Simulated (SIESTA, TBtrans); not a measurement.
# 7 atomic layers of Si(001) between CoSi2(001) leads (relaxed at zero bias, lead layers held): electron transport, part 3 of 3

A study of how the conductance of 7 atomic layers of Si(001) between CoSi2(001) leads (relaxed at zero bias, lead layers held) changes with the level of theory. The current runs along the third cell vector; the first and last atoms are layers of the leads.

SIESTA 5.4.2 and TBtrans 5.4.2; PBE, numerical atomic orbitals (DZP), PseudoDojo norm-conserving files converted to PSML; other levels are named step by step (the session's first sound run).

So far, conductance (G₀): step 5 (transmission at zero bias, case PBE, DZP, periodic) 0.112. Also open channels of the lead: step 5 1.54.

### 6. The junction at zero bias, case basis SZP

This step: PBE, numerical atomic orbitals (SZP), PseudoDojo norm-conserving files converted to PSML; periodic run of the junction (SIESTA 5.4.2).

Changed here: basis SZP. A smaller basis is cheaper as a rule and a larger one more complete; the conductance shows what that is worth. The electrode was run again at this level first.

DEV.fdf reads:

```
SystemLabel DEV
NumberOfAtoms 45
NumberOfSpecies 2
%block ChemicalSpeciesLabel
  1 27 Co
  2 14 Si
%endblock ChemicalSpeciesLabel
LatticeConstant 1.0 Ang
%block LatticeVectors
  3.818377 0.000000 0.000000
  0.000000 3.818377 0.000000
  0.000000 0.000000 43.599500
%endblock LatticeVectors
AtomicCoordinatesFormat Ang
%block AtomicCoordinatesAndAtomicSpecies
  0.000000 0.000000 0.675000 1
  1.909188 0.000000 2.025000 2
  0.000000 1.909188 2.025000 2
  1.909188 1.909188 3.375000 1
  1.909188 0.000000 4.725000 2
  0.000000 1.909188 4.725000 2
  0.000000 0.000000 6.075000 1
  1.909188 0.000000 7.425000 2
  0.000000 1.909188 7.425000 2
  1.909188 1.909188 8.775000 1
  1.909188 0.000000 10.125000 2
  0.000000 1.909188 10.125000 2
  0.000000 -0.000000 11.453635 1
  1.909188 -0.000000 12.732177 2
  -0.000000 1.909188 12.769810 2
  1.909188 1.909188 14.146920 1
  1.909188 -0.000000 15.288967 2
  -0.000000 1.909188 15.510351 2
  -0.000000 -0.000000 17.016328 2
  1.909188 -0.000000 18.418075 2
  1.909188 1.909188 19.774015 2
  -0.000000 1.909188 21.124913 2
  -0.000000 -0.000000 22.475861 2
  1.909188 -0.000000 23.831520 2
  1.909188 1.909188 25.233133 2
  1.909188 -0.000000 26.961403 2
  -0.000000 1.909188 26.738909 2
  -0.000000 -0.000000 28.104118 1
  1.909188 -0.000000 29.522500 2
  -0.000000 1.909188 29.483917 2
  1.909188 1.909188 30.803684 1
  1.909188 -0.000000 32.150850 2
  -0.000000 1.909188 32.144159 2
  0.000000 0.000000 33.474500 1
  1.909188 0.000000 34.824500 2
  0.000000 1.909188 34.824500 2
  1.909188 1.909188 36.174500 1
  1.909188 0.000000 37.524500 2
  0.000000 1.909188 37.524500 2
  0.000000 0.000000 38.874500 1
  1.909188 0.000000 40.224500 2
  0.000000 1.909188 40.224500 2
  1.909188 1.909188 41.574500 1
  1.909188 0.000000 42.924500 2
  0.000000 1.909188 42.924500 2
%endblock AtomicCoordinatesAndAtomicSpecies
XC.Functional GGA
XC.Authors PBE
PAO.BasisSize SZP
PAO.EnergyShift 0.01 Ry
PAO.SplitNorm 0.15
Mesh.Cutoff 300 Ry
ElectronicTemperature 300 K
Spin non-polarized
MaxSCFIterations 200
SCF.MustConverge true
SCF.DM.Tolerance 0.0001
SCF.H.Tolerance 0.001 eV
SCF.Mixer.Method Pulay
SCF.Mixer.Weight 0.05
SCF.Mixer.History 10
WriteMullikenPop 1
%block kgrid.MonkhorstPack
  8 0 0 0.0
  0 8 0 0.0
  0 0 2 0.0
%endblock kgrid.MonkhorstPack
%block TS.Elecs
  Left
  Right
%endblock TS.Elecs
%block TS.Elec.Left
  HS ELEC.TSHS
  DM-init bulk
  chemical-potential Left
  semi-inf-direction -A3
  electrode-position 1
  bulk true
  Eta 0.0001 eV
  Out-of-core true
  tbt.Out-of-core false
%endblock TS.Elec.Left
%block TS.Elec.Right
  HS ELEC.TSHS
  DM-init bulk
  chemical-potential Right
  semi-inf-direction +A3
  electrode-position end -1
  bulk true
  Eta 0.0001 eV
  Out-of-core true
  tbt.Out-of-core false
%endblock TS.Elec.Right
%block TS.ChemPots
  Left
  Right
%endblock TS.ChemPots
%block TS.ChemPot.Left
  mu V/2
  contour.eq
    begin
      C-Left
      T-Left
    end
%endblock TS.ChemPot.Left
%block TS.Contour.C-Left
  part circle
  from -120.0 eV + V/2 to -10 kT + V/2
  points 40
  method g-legendre
%endblock TS.Contour.C-Left
%block TS.Contour.T-Left
  part tail
  from prev to inf
  points 10
  method g-fermi
%endblock TS.Contour.T-Left
%block TS.ChemPot.Right
  mu -V/2
  contour.eq
    begin
      C-Right
      T-Right
    end
%endblock TS.ChemPot.Right
%block TS.Contour.C-Right
  part circle
  from -120.0 eV - V/2 to -10 kT - V/2
  points 40
  method g-legendre
%endblock TS.Contour.C-Right
%block TS.Contour.T-Right
  part tail
  from prev to inf
  points 10
  method g-fermi
%endblock TS.Contour.T-Right
TS.Elecs.Neglect.Principal true
TS.Contours.Eq.Pole 2.5 eV
%block TS.Contours.nEq
  neq
%endblock TS.Contours.nEq
%block TS.Contour.nEq.neq
  part line
  from -|V|/2 - 5 kT to |V|/2 + 5 kT
  delta 0.02 eV
  method mid-rule
%endblock TS.Contour.nEq.neq
Diag.ParallelOverK true
SaveElectrostaticPotential true
DM.UseSaveDM true
SolutionMethod diagon
TS.HS.Save true
```

On the command line:

```sh
> OMP_NUM_THREADS=1 mpirun -n 4 siesta DEV.fdf > szp.scf0.out
```

The log of the run:

```text
[...]
initatomlists: Number of atoms, orbitals, and projectors:     45   453   810
siesta: k-grid: Number of k-points = 77
Attempting to read DM from file... Failed...
InitMesh: MESH = 40 x 40 x 480 = 768000
[...]
iscf     Eharris(eV)        E_KS(eV)     FreeEng(eV)     dDmax    Ef(eV) dHmax(eV)
[...]
scf:   25   -53756.506116   -53756.506121   -53756.541792  0.000099 -4.572877  0.002723
   scf:   26   -53756.506116   -53756.506119   -53756.541795  0.000076 -4.572859  0.002816
   scf:   27   -53756.506112   -53756.506115   -53756.541796  0.000056 -4.572884  0.001259
   scf:   28   -53756.506114   -53756.506115   -53756.541796  0.000026 -4.572872  0.000671
[...]
SCF Convergence by DM+H criterion
max |DM_out - DM_in|         :     0.0000261198
max |H_out - H_in|      (eV) :     0.0006711499
SCF cycle converged after 28 iterations
siesta:         Total =  -53756.506115
siesta:         Fermi =      -4.572872
Job completed
```

The job ended after 4.5 min (4 MPI ranks of Arm Neoverse V1, shared host; peak memory 1.4 GiB).

Numbers from this step:

```yaml
free_energy: -53756.5418 eV
fermi_energy: -4.573 eV
orbitals: 453
lead_step: -0.02098 eV
```

Counted from each run's Fermi level, the end layer's on-site energies lie 0.021 eV from those of the bulk electrode, a small step on average. The largest force on an atom between the electrode layers is 0.57 eV/Å.

### 7. T(E) at 0 V, case basis SZP

This step: PBE, numerical atomic orbitals (SZP), PseudoDojo norm-conserving files converted to PSML; Hamiltonian of the periodic cell between leads' self-energies (TBtrans 5.4.2).

TBT.fdf reads:

```
TS.Voltage 0 eV
TBT.HS DEV.TSHS
%block TBT.k
  14 0 0 0.0
  0 14 0 0.0
  0 0 1 0.0
%endblock TBT.k
%block TBT.Contour.line
  from -1.02 eV to 1.02 eV
  delta 0.04 eV
  method mid-rule
%endblock TBT.Contour.line
TBT.T.Bulk true
TBT.DOS.Gf true
TBT.T.Eig 0
TBT.Elecs.Eta 0.0001 eV
%include DEV.fdf
```

On the command line:

```sh
> OMP_NUM_THREADS=1 mpirun -n 4 tbtrans TBT.fdf > szp.tbt0.out
```

The log of the run:

```text
[set-up: chosen lines alone; mixer, timer, moment and ruler lines and repeats of a warning are left out throughout]
                           *  WELCOME TO TBtrans  *
reinit: Reading from file TBT.fdf
reinit: System Label: DEV
tbt: Number of transport k-points = 100
tbt: Electronic temperature (reference)             =  300.0000 K
tbt: No applied bias
tbt:           >> Electrodes <<
tbt: >> Left
tbt:   Chemical shift                               =    0.000000 eV
tbt:   Electronic temperature                       =  300.000000 K
[...]
tbt:   Electronic temperature                       =  300.000000 K
tbt:   Electrode self-energy imaginary Eta          =  0.1000E-03 eV
ts:              >> TBtrans contour <<
 Left principal cell is perfect!
 Right principal cell is perfect!
Region (21): [A]-device
  [ 13 -- 33 ]
  [ 1 -- 12 ]
  [ 13 -- 19 ]
  [ 34 -- 45 ]
  [ 26 -- 33 ]
Region (4): [TRI] device region
tbt: [memory] sum of electrode and sparse: 17.818 MB
tbt: Estimated file size of DEV.TBT.nc: 8.881 MB
[...]
Currents (ensure entire Fermi function window):
Left -> Right, V [V] / I [A]:  0.00000     V /  0.00000     A
Left -> Right, V [V] / P [W]:  0.00000     V /  0.00000     W
```

Elapsed: 3.6 min, on 4 MPI ranks; peak memory 0.25 GiB.

Numbers from this step:

- transmission at the Fermi level: 0.09864
- conductance: 0.09915 G₀
- conductance per area: 5.27e13 S/m²

One spin. Transmission against energy, zero at the Fermi level:

```tsv
energy (eV)	transmission
-1.000	0.166
-0.920	0.189
-0.880	0.177
-0.800	0.166
-0.760	0.173
-0.720	0.142
-0.640	0.132
-0.600	0.131
-0.520	0.129
-0.440	0.116
-0.360	0.0932
-0.320	0.0857
-0.240	0.0830
-0.160	0.0859
-0.120	0.0928
-0.080	0.110
-0.040	0.102
0.000	0.0986
0.040	0.0938
0.080	0.107
0.120	0.0810
0.160	0.0635
0.240	0.0709
0.320	0.0746
0.360	0.0943
0.440	0.0692
0.520	0.0532
0.600	0.0458
0.640	0.0456
0.720	0.0341
0.800	0.0347
0.880	0.0331
0.920	0.0344
1.000	0.0353
```

The conductance is 0.0991 G0, 11 % under that of the case PBE, DZP, periodic. Per area that is a resistance of 0.0190 Ω µm², or 17.7 fΩ m² once the contact resistance of the lead's 1.511 channels (thermal mean) is taken off.

### 8. The ladder of levels

This step: transmission of one junction over levels of basis, functional and code, with cost (SIESTA post-processed).

The levels are set side by side. They share one geometry, unless a row names other leads, so they differ by the settings that each row names.

Times from shared hosts. Ladder, by row:

```tsv
level	program	T at E_F, sum over listed spins	conductance (G0)	r.m.s. of T(E) from the first row	core-minutes, all zero-bias steps
PBE, DZP, periodic	TBtrans	0.1105	0.1115	0	92.52
basis SZP	TBtrans	0.09864	0.09915	0.01685	34.02
```

1e-10 stands for smaller values and for energies where a level's lead has no channel. Table of transmission by energy, zero at the Fermi level:

```tsv
energy (eV)	PBE, DZP, periodic	basis SZP
-1.000	0.204	0.166
-0.920	0.206	0.189
-0.800	0.188	0.166
-0.760	0.203	0.173
-0.720	0.168	0.142
-0.600	0.142	0.131
-0.520	0.146	0.129
-0.440	0.149	0.116
-0.320	0.0987	0.0857
-0.240	0.0977	0.0830
-0.160	0.0946	0.0859
-0.080	0.120	0.110
-0.040	0.118	0.102
0.000	0.111	0.0986
0.040	0.107	0.0938
0.160	0.0677	0.0635
0.240	0.0650	0.0709
0.320	0.0711	0.0746
0.360	0.0934	0.0943
0.440	0.0737	0.0692
0.520	0.0579	0.0532
0.600	0.0502	0.0458
0.720	0.0539	0.0341
0.800	0.0363	0.0347
0.920	0.0407	0.0344
1.000	0.0383	0.0353
```

### 9. Summary of results

* conductance, PBE, DZP, periodic: 0.112 G₀
* conductance, basis SZP: 0.0991 G₀
* largest force component left on a free atom in the relaxation shown, at its settings: 0.0753 eV/Å

What this shows: The conductance is 0.112 G0 by PBE, DZP, periodic and spans 0.0991 (basis SZP) to 0.112 G0 (PBE, DZP, periodic) over the 2 levels of the ladder counted here; side tests aren't counted. So the choice hardly matters here. In the case PBE, DZP, periodic the junction passes 7.2 % of what the lead's channels allow. Among rungs that give a conductance the cost spans 34 to 93 core-minutes on shared hosts, where costs within about 30 % count as alike and the number of cycles enters too; no other level comes within 10 % of the conductance by PBE, DZP, periodic. In the case basis SZP T(E) doesn't run one way near the Fermi level; it lies from 0.094 to 0.11 within 0.08 eV. The transverse mesh and the energy step were not refined, so the conductance is not shown to be converged. The barrier is strained to the lead's lattice, with one termination and registry; semilocal functionals give it too small a gap. Of the session's 8 records, 1 is not shown: repeated electrode runs and relaxations, cycles of the same form as earlier ones, some side tests of settings, or summaries that rest on unsound runs.

[Logs are printed without paths, hosts, clocks, repeated set-up lines and the standing remarks that a program may print on its own settings, such as how far it seeks lower states.]

[Hosts, paths, dates, database ids (printed as entryN), source tags and the programs' standing remarks are cut or masked in the printed files.]

[The hand estimate by Mott's formula is printed only where it lies within 25 % of the full integral.]
